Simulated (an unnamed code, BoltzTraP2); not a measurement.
# Band extrema and thermoelectric coefficients of KScS2 (invented, CuAu-ordered zincblende type), part 2 of 3

Aim: where do the bands of KScS2 (invented, CuAu-ordered zincblende type) have their extrema, how heavy are electrons and holes, and what Seebeck coefficient follows?

unnamed code; DFT PBE, scalar-relativistic, plane waves, PAW.

So far, gap on the ground-state mesh (eV): step 2 (a first look on a coarse mesh) 1.75; step 3 (relaxing cell and atoms) 2.62. The relaxed cell has a = 4.122, c = 7.314 Å (conventional setting).

**5. Tighter thresholds**

The runs that follow take small differences, which need a base closer to rest than an ordinary relaxation gives.

Contents of input.yaml:

```yaml
crystal:
  lattice:
    - [4.1219350788, 0.0, 0.0]
    - [0.0, 4.1219350788, 0.0]
    - [0.0, 0.0, 7.3142682879]
  atoms:
    - { symbol: K, position: [0.0, 0.0, 0.0] }
    - { symbol: Sc, position: [0.5, 0.5, 0.5] }
    - { symbol: S, position: [0.0, 0.5, 0.3140865899] }
    - { symbol: S, position: [0.5, 0.0, 0.6859134101] }
kpoints:
  mp_grid: { grid: [6, 6, 4] }
hamiltonian:
  xc: pbe
scf:
  occupations: { method: fixed }
output:
  forces: true
  stress: true
  eigenvalues: true
  write_density: true
  write_potential: true
  elf: true
  volumetric_format: npy
relax:
  adjacent_minimum: "off"
  f_tol: 0.001
  max_steps: 60
  cell: { stress_tol: 0.01 }
```

On the command line:

```bash
dft run input.yaml --threads 2 --pin off --max-ram 5120MiB --backend cpu --events-out ev --progress --plain --runs-dir out
```

Numbers of over 12 decimals in the logs are rounded to 6 here.

The log of the run:

```text
[...]
Crystal: 4 atoms, lattice volume = 124.272 Å³
Basis set: ecut = 420 eV, 2409 PW (Γ), exchange–correlation on 60×60×100 points (8 copies of the dense FFT grid, shifted against one another)
Bands: 20, of which v1, the nominal top of the filled ones, is band 16 counted from 1 (15 counted from 0)
Symmetry: 8 space group operations
[...]
k-points: 30 of 144 (time reversal used)
[...]
SCF iter   1: F=—  HF=-5483.953304 eV  |F-HF|=—  |Δ(HF+E_count)|=         —  Δρ=1.48e-3  dr2=4.19e-3  ethr=1.77e-3  ⟨swp⟩=4.2  Hψ=2646  notcnv=0  defer=49
[...]
SCF iter   6: F=-5483.952651 eV  HF=-5483.952651 eV  |F-HF|=2.40e-8  |Δ(HF+E_count)|=   1.27e-6  Δρ=3.24e-6  dr2=1.31e-8  ethr=3.13e-10  ⟨swp⟩=10.1  Hψ=4568  notcnv=0
SCF 1 converged in 6 iterations: F = -5483.952651 eV  dr2 = 1.31e-8
[...]
relax step   1: F+E_penalty+E_count = -5483.95265120 eV  Δ(F+E_penalty+E_count) = +0.000e0 eV  max|allowed force component| = 1.357e-3 eV/Å  Δτ_max = 0.0000 Å  P = -0.018 GPa  Ω = 124.272 Å³  (6 SCF iters, dr2 threshold 1.00e-7 eV, accepted)
Crystal: 4 atoms, lattice volume = 124.207 Å³
Basis set: ecut = 420 eV, 2401 PW (Γ), exchange–correlation on 60×60×100 points (8 copies of the dense FFT grid, shifted against one another)
[...]
SCF iter   5: F=-5483.952668 eV  HF=-5483.952668 eV  |F-HF|=1.10e-9  |Δ(HF+E_count)|=   5.69e-9  Δρ=6.18e-7  dr2=6.03e-10  ethr=6.64e-12  ⟨swp⟩=9.3  Hψ=3868  notcnv=0
SCF 2 converged in 5 iterations: F = -5483.952668 eV  dr2 = 6.03e-10
relax step   2: F+E_penalty+E_count = -5483.95266829 eV  Δ(F+E_penalty+E_count) = -1.709e-5 eV  max|allowed force component| = 6.257e-4 eV/Å  Δτ_max = 0.0002 Å  P = -0.001 GPa  Ω = 124.207 Å³  energy of the carried Pulay correction = +2.778e-6 eV  (5 SCF iters, dr2 threshold 2.12e-9 eV, accepted)
Crystal: 4 atoms, lattice volume = 124.180 Å³
[...]
SCF iter   8: F=-5483.952673 eV  HF=-5483.952673 eV  |F-HF|=9.09e-13  |Δ(HF+E_count)|=  2.73e-12  Δρ=1.62e-8  dr2=3.75e-13  ethr=1.00e-12  ⟨swp⟩=7.3  Hψ=3110  notcnv=0
SCF 3 converged in 8 iterations: F = -5483.952673 eV  dr2 = 3.75e-13
relax step   3: F+E_penalty+E_count = -5483.95267269 eV  Δ(F+E_penalty+E_count) = -4.405e-6 eV  max|allowed force component| = 1.003e-3 eV/Å  Δτ_max = 0.0005 Å  P = +0.000 GPa  Ω = 124.180 Å³  energy of the carried Pulay correction = +3.934e-6 eV  (8 SCF iters, accepted)
[...]
relax step   4: F+E_penalty+E_count = -5483.95267273 eV  Δ(F+E_penalty+E_count) = -3.794e-8 eV  max|allowed force component| = 7.147e-5 eV/Å  Δτ_max = 0.0001 Å  P = +0.001 GPa  Ω = 124.182 Å³  energy of the carried Pulay correction = +3.826e-6 eV  (5 SCF iters, dr2 threshold 6.29e-11 eV, accepted)
[...]
SCF iter   6: F=-5483.952668 eV  HF=-5483.952668 eV  |F-HF|=0.00e0  |Δ(HF+E_count)|=    0.00e0  Δρ=1.84e-8  dr2=3.74e-13  ethr=1.00e-12  ⟨swp⟩=8.0  Hψ=2996  notcnv=0
SCF 5 converged in 6 iterations: F = -5483.952668 eV  dr2 = 3.74e-13
relax step   5: F+E_penalty+E_count = -5483.95266802 eV  Δ(F+E_penalty+E_count) = +4.710e-6 eV  max|allowed force component| = 7.281e-5 eV/Å  Δτ_max = 0.0000 Å  P = +0.001 GPa  Ω = 124.182 Å³  stress off target by 1.63e-3 GPa  SCF on the basis re-selected at this cell (its energy is not comparable with the rows above)  (6 SCF iters)
[...]
SCF converged after 6 iterations
Free energy (F): -5483.952668 eV
[...]
Internal energy: -5483.952668 eV  (E = F + TS)
E sigma→0 (E₀):  -5483.952668 eV
Fermi energy:    2.829807 eV
[...]
--- Forces (eV/Å), atoms counted from 1 ---
  atom   1  K      0.00000000     0.00000000    -0.00000000
  atom   2  Sc    -0.00000000    -0.00000000     0.00000000
  atom   3  S     -0.00000000    -0.00000000    -0.00007281
  atom   4  S     -0.00000000    -0.00000000     0.00007281
  max |Σ_I F_I| component: 9.88e-17 eV/Å
--- Stress (GPa, compression-positive) ---
        0.000937      -0.000000      -0.000000
       -0.000000       0.000937       0.000000
       -0.000000       0.000000       0.001633
  P = ⅓ Tr σ = 0.0012 GPa (0.012 kbar)
--- Band table (eV; the first three rows and the last of 30) ---
  k-point 0: bands = [... 12 lower, 1.5212, 1.6006, 2.8298, 2.8298, 6.0427, 6.1206, 6.2028, 6.6828]
  k-point 1: bands = [... 12 lower, 1.5249, 1.5249, 2.8206, 2.8206, 5.9606, 6.2034, 6.2596, 7.0319]
  k-point 2: bands = [... 12 lower, 1.5287, 1.5287, 2.8115, 2.8115, 5.9167, 6.2041, 6.3929, 7.5154]
  k-point 29: bands = [... 12 lower, 1.3772, 2.1525, 2.1525, 2.3393, 5.4480, 5.4480, 6.2634, 6.2693]
--- Relaxed structure (4 steps of the walk, 4 accepted, 1 SCFs on fresh bases) ---
[...]
cell:  # Å, volume = 124.1824 Å³
    - [4.118840, 0, -3.4710865988790094e-19]
    - [0, 4.118840, 0]
    - [-6.159354320089541e-19, 0, 7.319984]
  atoms:
    - { symbol: K, position: [0, 0, 0] }
    - { symbol: Sc, position: [0.5, 0.5, 0.500000] }
    - { symbol: S, position: [0, 0.5, 0.314013] }
    - { symbol: S, position: [0.5, 0, 0.685987] }
```

Wall time 14 s (2 threads of Intel Xeon Platinum 8488C (Sapphire Rapids), shared host); peak memory 0.45 GiB.

Little changed from the start: no atom moved by 0.005 Å and no cell edge by 0.1 %.

Numbers from this step:

```
pressure                            : 0.001169 GPa
volume per atom                     : 31.05 Å³
gap on the ground-state mesh        : 2.618 eV
direct gap on the ground-state mesh : 2.829 eV
```

Valence density in the ac plane at fractional y = 0.500, with atoms of Sc and S within 0.2 Å of it. It is the smooth field of the valence electrons, not physical close to the nuclei.

Values in e/Å³, 24 rows by 14 columns, each cell a mean:
```
0.0 0.0 0.0 0.0 0.0 0.0 0.0 0.0 0.0 0.0 0.0 0.0 0.0 0.0
0.0 0.0 0.0 0.0 0.0 0.0 0.0 0.0 0.0 0.0 0.0 0.0 0.0 0.0
0.0 0.0 0.0 0.0 0.0 0.0 0.0 0.0 0.0 0.0 0.0 0.0 0.0 0.0
0.0 0.0 0.0 0.0 0.0 0.0 0.0 0.0 0.0 0.0 0.0 0.0 0.0 0.0
0.0 0.0 0.0 0.0 0.0 0.0 0.0 0.0 0.0 0.0 0.0 0.0 0.0 0.0
0.0 0.0 0.0 0.0 0.0 0.0 0.0 0.0 0.0 0.0 0.0 0.0 0.0 0.0
0.0 0.0 0.0 0.0 0.0 0.0 0.0 0.1 0.0 0.0 0.0 0.0 0.0 0.0
0.0 0.0 0.0 0.0 0.0 0.1 0.1 0.1 0.1 0.1 0.0 0.0 0.0 0.0
0.0 0.0 0.0 0.0 0.1 0.2 0.3 0.4 0.3 0.1 0.1 0.0 0.0 0.0
0.0 0.0 0.0 0.1 0.3 0.9 2.0 2.4 1.6 0.7 0.1 0.1 0.0 0.0
0.1 0.1 0.1 0.1 0.7 2.4 5.1 5.7 4.2 1.8 0.3 0.1 0.1 0.1
0.2 0.2 0.2 0.2 1.1 3.6 6.8 7.3 5.9 2.8 0.5 0.2 0.2 0.2
0.4 0.4 0.3 0.3 0.9 3.0 6.1 6.8 5.1 2.3 0.5 0.3 0.3 0.4
0.9 0.8 0.6 0.4 0.5 1.2 2.9 3.4 2.2 1.0 0.4 0.5 0.7 0.8
1.1 1.1 0.9 0.6 0.4 0.4 0.7 0.9 0.6 0.4 0.4 0.7 1.0 1.1
0.5 0.9 1.1 0.7 0.3 0.2 0.1 0.1 0.1 0.2 0.4 0.8 1.1 0.8
0.3 0.8 1.0 0.7 0.3 0.1 0.1 0.1 0.1 0.2 0.4 0.8 1.1 0.7
1.0 1.1 0.9 0.5 0.2 0.1 0.0 0.0 0.1 0.1 0.3 0.6 1.0 1.0
0.9 0.8 0.5 0.3 0.1 0.1 0.0 0.0 0.0 0.1 0.2 0.4 0.7 0.9
0.5 0.4 0.3 0.2 0.1 0.0 0.0 0.0 0.0 0.0 0.1 0.2 0.3 0.4
0.2 0.2 0.1 0.1 0.0 0.0 0.0 0.0 0.0 0.0 0.1 0.1 0.1 0.2
0.1 0.1 0.1 0.0 0.0 0.0 0.0 0.0 0.0 0.0 0.0 0.0 0.1 0.1
0.0 0.0 0.0 0.0 0.0 0.0 0.0 0.0 0.0 0.0 0.0 0.0 0.0 0.0
0.0 0.0 0.0 0.0 0.0 0.0 0.0 0.0 0.0 0.0 0.0 0.0 0.0 0.0
```
Columns run along a (4.1 Å), rows up along c (7.3 Å). Atoms in or near the plane, at fractional coordinates: Sc at (0.50, 0.50), S at (0.00, 0.31).

Electrostatic potential energy in the ac plane at fractional y = 0.500, with atoms of Sc and S within 0.2 Å of it. With pseudopotentials it is smooth inside the atoms' cores, unlike the true potential.

Ten even steps from '0' (-44 eV) to '9' (8 eV), each cell a mean:
```
99999999999999
99999999999999
99999999999999
99999999999999
99999999999999
99999999999999
99999999999999
99999988899999
99998776788999
99987532468999
99986300147899
99985100026899
99985100037899
56887521357876
23688755678742
32379888888622
32379999999622
22589999999732
45899999999975
88999999999998
99999999999999
99999999999999
99999999999999
99999999999999
```
Columns run along a (4.1 Å; values clipped at the 3rd and 97th percentile), rows up along c (7.3 Å). Atoms in or near the plane, at fractional coordinates: Sc at (0.50, 0.50), S at (0.00, 0.31).

ELF in the ac plane at fractional y = 0.500, with atoms of Sc and S within 0.2 Å of it. It is the smooth field of the valence electrons, not physical close to the nuclei.

Ten even steps from '_' (0.00) to '@' (0.87), each cell a mean:
```
____________________________
____________________________
____________________________
____________________________
____________________________
____________________________
____________________________
____________________________
__________..::::..__________
....____::**######++..____..
==--____++%%##**%%%%::__..--
####--..++%%==..**%%--..++##
@@%%**::==##++==####::--%%@@
@@@@@@**::++%%%%##==--##@@@@
##%%@@%%--::====--::++@@@@%%
..==@@@@##::______--%%@@%%--
__==@@@@%%==____..++@@@@##::
++##@@@@%%++..__::**%%@@@@##
@@@@@@@@##==..__::++%%@@@@@@
@@@@@@%%**--____..==##%%@@@@
%%%%##**==::______::++**%%%%
++++==--::________..::==++++
........______________......
____________________________
```
Columns run along a (4.1 Å), rows up along c (7.3 Å). Atoms in or near the plane, at fractional coordinates: Sc at (0.50, 0.50), S at (0.00, 0.31).

**6. Band mesh and path**

A mesh of 14×14×8 points at fixed density shows where the extrema lie and feeds the interpolation.

Contents of input.yaml:

```yaml
crystal:
  lattice:
    - [4.118840177, 0.0, 0.0]
    - [0.0, 4.118840177, 0.0]
    - [0.0, 0.0, 7.3199842285]
  atoms:
    - { symbol: K, position: [0.0, 0.0, 0.0] }
    - { symbol: Sc, position: [0.5, 0.5, 0.5] }
    - { symbol: S, position: [0.0, 0.5, 0.3140126202] }
    - { symbol: S, position: [0.5, 0.0, 0.6859873798] }
kpoints:
  mp_grid: { grid: [6, 6, 4] }
  band_path:
    path:
      - [[0.0, 0.0, 0.0], [0.0, 0.5, 0.0], [0.5, 0.5, 0.0], [0.0, 0.0, 0.0], [0.0, 0.0, 0.5], [0.0, 0.5, 0.5], [0.5, 0.5, 0.5], [0.0, 0.0, 0.5]]
      - [[0.0, 0.5, 0.0], [0.0, 0.5, 0.5]]
      - [[0.5, 0.5, 0.0], [0.5, 0.5, 0.5]]
    npoints: 8
hamiltonian:
  xc: pbe
scf:
  occupations: { method: gaussian, width: 0.01 }
  n_extra_bands: 10
output:
  eigenvalues: true
  boltztrap: { nscf_kmesh: [14, 14, 8] }
checkpoint:
  read: start.run
  write: ck
  compress: false
  write_wavefunctions: false
  write_every: 100000
```

The log of the run:

```text
Warning: checkpoint.read: basis.xc_grid differs: saved 2, current 1 (points along each axis for each point of the dense box; where the key is left out runs that use forces, runs that use the stress, dielectric runs by a finite field, finite-displacement phonons, runs of phonons.displacement_patterns under a GGA or a meta-GGA, phonons by method: dfpt, dielectric runs by the response, runs on support functions, runs on [...]
[...]
Crystal: 4 atoms, lattice volume = 124.182 Å³
Basis set: ecut = 420 eV, 2401 PW (Γ)
Bands: 26, of which v1, the nominal top of the filled ones, is band 16 counted from 1 (15 counted from 0)
Symmetry: 8 space group operations
[...]
k-points: 30 of 144 (time reversal used)
[...]
SCF iter   2: F=-5483.952785 eV  HF=-5483.952785 eV  |F-HF|=2.54e-9  |Δ(HF+E_count)|=   1.60e-7  Δρ=8.26e-7  dr2=1.13e-9  ethr=1.43e-11  ⟨swp⟩=5.3  Hψ=2606  notcnv=0
SCF 1 converged in 2 iterations: F = -5483.952785 eV  dr2 = 1.13e-9
[...]
NSCF: frozen V_eff on 75 k-points
[...]
SCF converged after 2 iterations
Free energy (F): -5483.952785 eV
[...]
Internal energy: -5483.952785 eV  (E = F + TS)
E sigma→0 (E₀):  -5483.952785 eV
Fermi energy:    4.138927 eV
[...]
--- Band table (eV; the first three rows and the last of 30) ---
  k-point 0: bands = [... 12 lower, 1.5212, 1.6006, 2.8298, 2.8298, 6.0428, 6.1208, 6.2028, 6.6829, ... 6 higher]
  k-point 1: bands = [... 12 lower, 1.5249, 1.5249, 2.8207, 2.8207, 5.9607, 6.2034, 6.2597, 7.0321, ... 6 higher]
  k-point 2: bands = [... 12 lower, 1.5287, 1.5287, 2.8115, 2.8115, 5.9168, 6.2041, 6.3930, 7.5157, ... 6 higher]
  k-point 29: bands = [... 12 lower, 1.3772, 2.1525, 2.1525, 2.3393, 5.4480, 5.4480, 6.2634, 6.2693, ... 6 higher]
```

It took 15 s on 2 threads; peak memory 0.58 GiB.

This step gave:

```
free energy : -5483.9528 eV
```

The electronic bands at the labelled points (eV, zero at the Fermi level of the run; v1 is the highest filled band, c1 the lowest empty one):

| point | v4 | v3 | v2 | v1 | c1 | c2 | c3 | c4 |
| --- | --- | --- | --- | --- | --- | --- | --- | --- |
| Γ | -2.62 | -2.54 | -1.31 | -1.31 | 1.90 | 1.98 | 2.06 | 2.54 |
| halfway | -2.56 | -2.49 | -1.91 | -1.35 | 1.77 | 2.19 | 2.46 | 2.99 |
| X | -2.65 | -2.50 | -2.03 | -1.40 | 1.82 | 2.42 | 2.52 | 2.73 |
| halfway | -2.65 | -2.36 | -2.04 | -1.52 | 1.68 | 1.72 | 2.11 | 2.71 |
| M | -2.66 | -2.00 | -2.00 | -1.51 | 1.32 | 1.32 | 2.06 | 2.43 |
| halfway | -2.69 | -2.30 | -2.30 | -1.48 | 1.62 | 2.02 | 2.24 | 3.16 |
| Γ | -2.62 | -2.54 | -1.31 | -1.31 | 1.90 | 1.98 | 2.06 | 2.54 |
| halfway | -2.61 | -2.61 | -1.32 | -1.32 | 1.82 | 2.06 | 2.12 | 2.89 |
| Z | -2.61 | -2.61 | -1.33 | -1.33 | 1.78 | 2.06 | 2.25 | 3.38 |
| halfway | -2.70 | -2.56 | -1.76 | -1.37 | 1.76 | 2.21 | 2.74 | 2.90 |
| R | -2.64 | -2.50 | -1.78 | -1.41 | 1.85 | 2.47 | 2.50 | 2.84 |
| halfway | -2.70 | -2.35 | -2.00 | -1.64 | 1.69 | 1.75 | 2.06 | 2.83 |
| A | -2.76 | -1.99 | -1.99 | -1.80 | 1.31 | 1.31 | 2.12 | 2.13 |
| halfway | -2.68 | -2.48 | -2.06 | -1.57 | 1.66 | 2.06 | 2.31 | 3.13 |
| Z | -2.61 | -2.61 | -1.33 | -1.33 | 1.78 | 2.06 | 2.25 | 3.38 |
| jump to X | -2.65 | -2.50 | -2.03 | -1.40 | 1.82 | 2.42 | 2.52 | 2.73 |
| halfway | -2.65 | -2.50 | -1.90 | -1.40 | 1.83 | 2.45 | 2.51 | 2.78 |
| R | -2.64 | -2.50 | -1.78 | -1.41 | 1.85 | 2.47 | 2.50 | 2.84 |
| jump to M | -2.66 | -2.00 | -2.00 | -1.51 | 1.32 | 1.32 | 2.06 | 2.43 |
| halfway | -2.71 | -1.99 | -1.99 | -1.65 | 1.31 | 1.31 | 2.08 | 2.29 |
| A | -2.76 | -1.99 | -1.99 | -1.80 | 1.31 | 1.31 | 2.12 | 2.13 |

The path shows an indirect gap of 2.62 eV (valence top at Γ, conduction bottom at A). The least direct gap is 2.83 eV.

**7. Curvature at the band edges**

The curvature is taken from levels at small steps around each extremum, in 13 directions and at two step lengths.

input.yaml, the sections that differ from step 6:

```yaml
kpoints:
  mp_grid: { grid: [6, 6, 4] }
output:
  eigenvalues: true
  eigenstates:
    kpoints:
      - [-0.5, -0.5, -0.5]
      - [-0.49475573, -0.5, -0.5]
      - [-0.5, -0.49475573, -0.5]
      - [-0.5, -0.5, -0.490679907]
      - [-0.496291741, -0.496291741, -0.5]
      - [-0.496291741, -0.503708259, -0.5]
      - [-0.496291741, -0.5, -0.493409699]
      - [-0.496291741, -0.5, -0.506590301]
      [... 204 more points cut here ...]
# crystal, hamiltonian, scf, checkpoint: as in step 6
```

The log of the run:

```text
[...]
Crystal: 4 atoms, lattice volume = 124.182 Å³
Basis set: ecut = 420 eV, 2401 PW (Γ)
Bands: 26, of which v1, the nominal top of the filled ones, is band 16 counted from 1 (15 counted from 0)
Symmetry: 8 space group operations
[...]
k-points: 30 of 144 (time reversal used)
[...]
SCF iter   2: F=-5483.952785 eV  HF=-5483.952785 eV  |F-HF|=2.54e-9  |Δ(HF+E_count)|=   1.60e-7  Δρ=8.26e-7  dr2=1.13e-9  ethr=1.43e-11  ⟨swp⟩=5.3  Hψ=2606  notcnv=0
SCF 1 converged in 2 iterations: F = -5483.952785 eV  dr2 = 1.13e-9
[...]
SCF converged after 2 iterations
Free energy (F): -5483.952785 eV
[...]
Internal energy: -5483.952785 eV  (E = F + TS)
E sigma→0 (E₀):  -5483.952785 eV
Fermi energy:    4.138927 eV
[...]
--- Band table (eV; the first three rows and the last of 30) ---
  k-point 0: bands = [... 12 lower, 1.5212, 1.6006, 2.8298, 2.8298, 6.0428, 6.1208, 6.2028, 6.6829, ... 6 higher]
  k-point 1: bands = [... 12 lower, 1.5249, 1.5249, 2.8207, 2.8207, 5.9607, 6.2034, 6.2597, 7.0321, ... 6 higher]
  k-point 2: bands = [... 12 lower, 1.5287, 1.5287, 2.8115, 2.8115, 5.9168, 6.2041, 6.3930, 7.5157, ... 6 higher]
  k-point 29: bands = [... 12 lower, 1.3772, 2.1525, 2.1525, 2.3393, 5.4480, 5.4480, 6.2634, 6.2693, ... 6 higher]
```

The job ended after 15 s (2 threads; peak memory 0.62 GiB).

This step gave:

```
gap                             : 2.618 eV
least direct gap at the extrema : 2.829 eV
```

Principal masses from central differences at 0.008 and 0.03 1/Å; none where several bands meet, where no mass tensor could be fitted or where the gap at the point is too small for a parabola. Band extrema:

| band | point | k1 | k2 | k3 | valleys in the zone | degeneracy | E - E_VBM (eV) | direct gap there (eV) | m1 (m_e) | m2 (m_e) | m3 (m_e) | DOS mass of one valley (m_e) | conductivity mass (m_e) | non-parabolicity (1/eV) |
| --- | --- | --- | --- | --- | --- | --- | --- | --- | --- | --- | --- | --- | --- | --- |
| conduction | A | -0.5 | -0.5 | -0.5 | 1 | 2 | 2.618 | 3.109 | - | - | - | - | - | - |
| conduction | Z | 0 | 0 | -0.5 | 1 | 1 | 3.087 | 3.105 | 4.3 | 4.86 | 4.86 | 4.66 | 4.66 | - |
| valence | Γ | 0 | 0 | 0 | 1 | 2 | 0 | 3.213 | - | - | - | - | - | - |
| valence | M | -0.5 | -0.5 | 0 | 1 | 1 | -0.1981 | 2.829 | 1.05 | 13.6 | 13.6 | 5.79 | 2.72 | - |

Cartesian directions of the cell. Directional masses, by row:

| band | point | branch from the edge | offset from the edge (eV) | m along 100 (m_e) | m along 010 (m_e) | m along 001 (m_e) | m along 110 (m_e) | m along 101 (m_e) | m along 011 (m_e) | m along 111 (m_e) |
| --- | --- | --- | --- | --- | --- | --- | --- | --- | --- | --- |
| conduction | A | 1 | 0 | 5.39 | 5.39 | 23.3 | 2.2 | 8.95 | 8.95 | 3.17 |
| conduction | A | 2 | 0 | 1.05 | 1.05 | 23.3 | 1.48 | 2.01 | 2.01 | 2.14 |
| conduction | Z | 1 | 0 | 4.89 | 4.89 | 4.31 | 4.85 | 4.56 | 4.56 | 4.64 |
| valence | Γ | 1 | 0 | 10.4 | 10.4 | 15.6 | 3.67 | 12.5 | 12.5 | 4.92 |
| valence | Γ | 2 | 0 | 0.574 | 0.574 | 15.6 | 0.64 | 1.11 | 1.11 | 0.941 |
| valence | M | 1 | 0 | 13.5 | 13.5 | 1.05 | 13.6 | 1.95 | 1.95 | 2.73 |

Band alignment, in eV, zero at the valence-band maximum:

|  | energy (eV) |
| --- | --- |
| conduction A | 2.62 |
| conduction A | 2.62 |
| conduction Z | 3.09 |
| valence Γ | 0.00 |
| valence Γ | 0.00 |
| valence M | -0.20 |

The refined gap is 2.618 eV, within a few meV of the value on the ground-state mesh.

(Continued in part 3 of 3.)

[Launcher and loader lines and one remark on files are left out of these logs.]

[Logs are printed without paths, hosts, clocks, repeated set-up lines and the standing remarks that a program may print on its own settings, such as how far it seeks lower states.]

[Hosts, paths, dates, database ids (printed as entryN), source tags and the programs' standing remarks are cut or masked in the printed files.]
